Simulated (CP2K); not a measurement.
Consider thioacetone at its PBE geometry (Å).

```xyz
10

C    -1.2512   -0.1617    0.2515
C    -0.0536    0.3611   -0.4917
C     1.2838   -0.0613    0.0511
S    -0.1952    1.3258   -1.8041
H    -1.2146    0.1577    1.3064
H    -1.2416   -1.2641    0.2661
H    -2.1848    0.1871   -0.1998
H     2.1047    0.3560   -0.5397
H     1.3895    0.2606    1.1004
H     1.3630   -1.1611    0.0598
```

Method: CP2K XAS_TDP, all-electron GAPW, PBEh(45%), aug-cc-pVDZ, TDA, no relativity.

Q: Predict the bright core excitations at the C K edge.

Leading lines: C1 284.88 eV and C2 280.69 eV. The leading line of an atom is its first one with 35 % of the strongest within 2.5 eV of its lowest line over the strength cut. 

The first six lines of each atom with a strength over 0.0015:

```tsv
atom	energy (eV)	states	strength, one atom
C1 (bonded to C and 3 H), 2 alike	283.95	1	0.0073
	284.88	1	0.0241
	284.96	1	0.0213
	285.35	1	0.0017
	285.75	1	0.0066
	285.98	1	0.0055
C2 (bonded to 2 C and S)	280.69	1	0.0684
	287.29	1	0.0182
	287.43	1	0.0050
	287.79	1	0.0027
	288.09	1	0.0071
	288.80	1	0.0017
```

Lines are vertical, at one geometry, with no vibrational structure. Without a correction of the core level, line positions, and the gaps between valence and Rydberg lines, follow the share of exact exchange. At this level such K lines come out 3 to 6 eV under measured ones. These values hold no scalar relativity, about 0.1 eV for C 1s. Rydberg lines, and the discretised continuum above threshold, depend on the basis and the box.

The run (CP2K, core-level spectrum, PBEh(45%), all-electron, C3H6S, 10 atoms, basis aug-cc-pVDZ) took 62 s on 2 threads of Intel Xeon Platinum 8559C (Emerald Rapids), shared host.

[Banner, clock and machine lines of the logs are left out without a mark of their own.]

[Logs are printed without paths, hosts, clocks, repeated set-up lines and the standing remarks that a program may print on its own settings, such as how far it seeks lower states.]

[Hosts, paths, dates, database ids (printed as entryN), source tags and the programs' standing remarks are cut or masked in the printed files.]
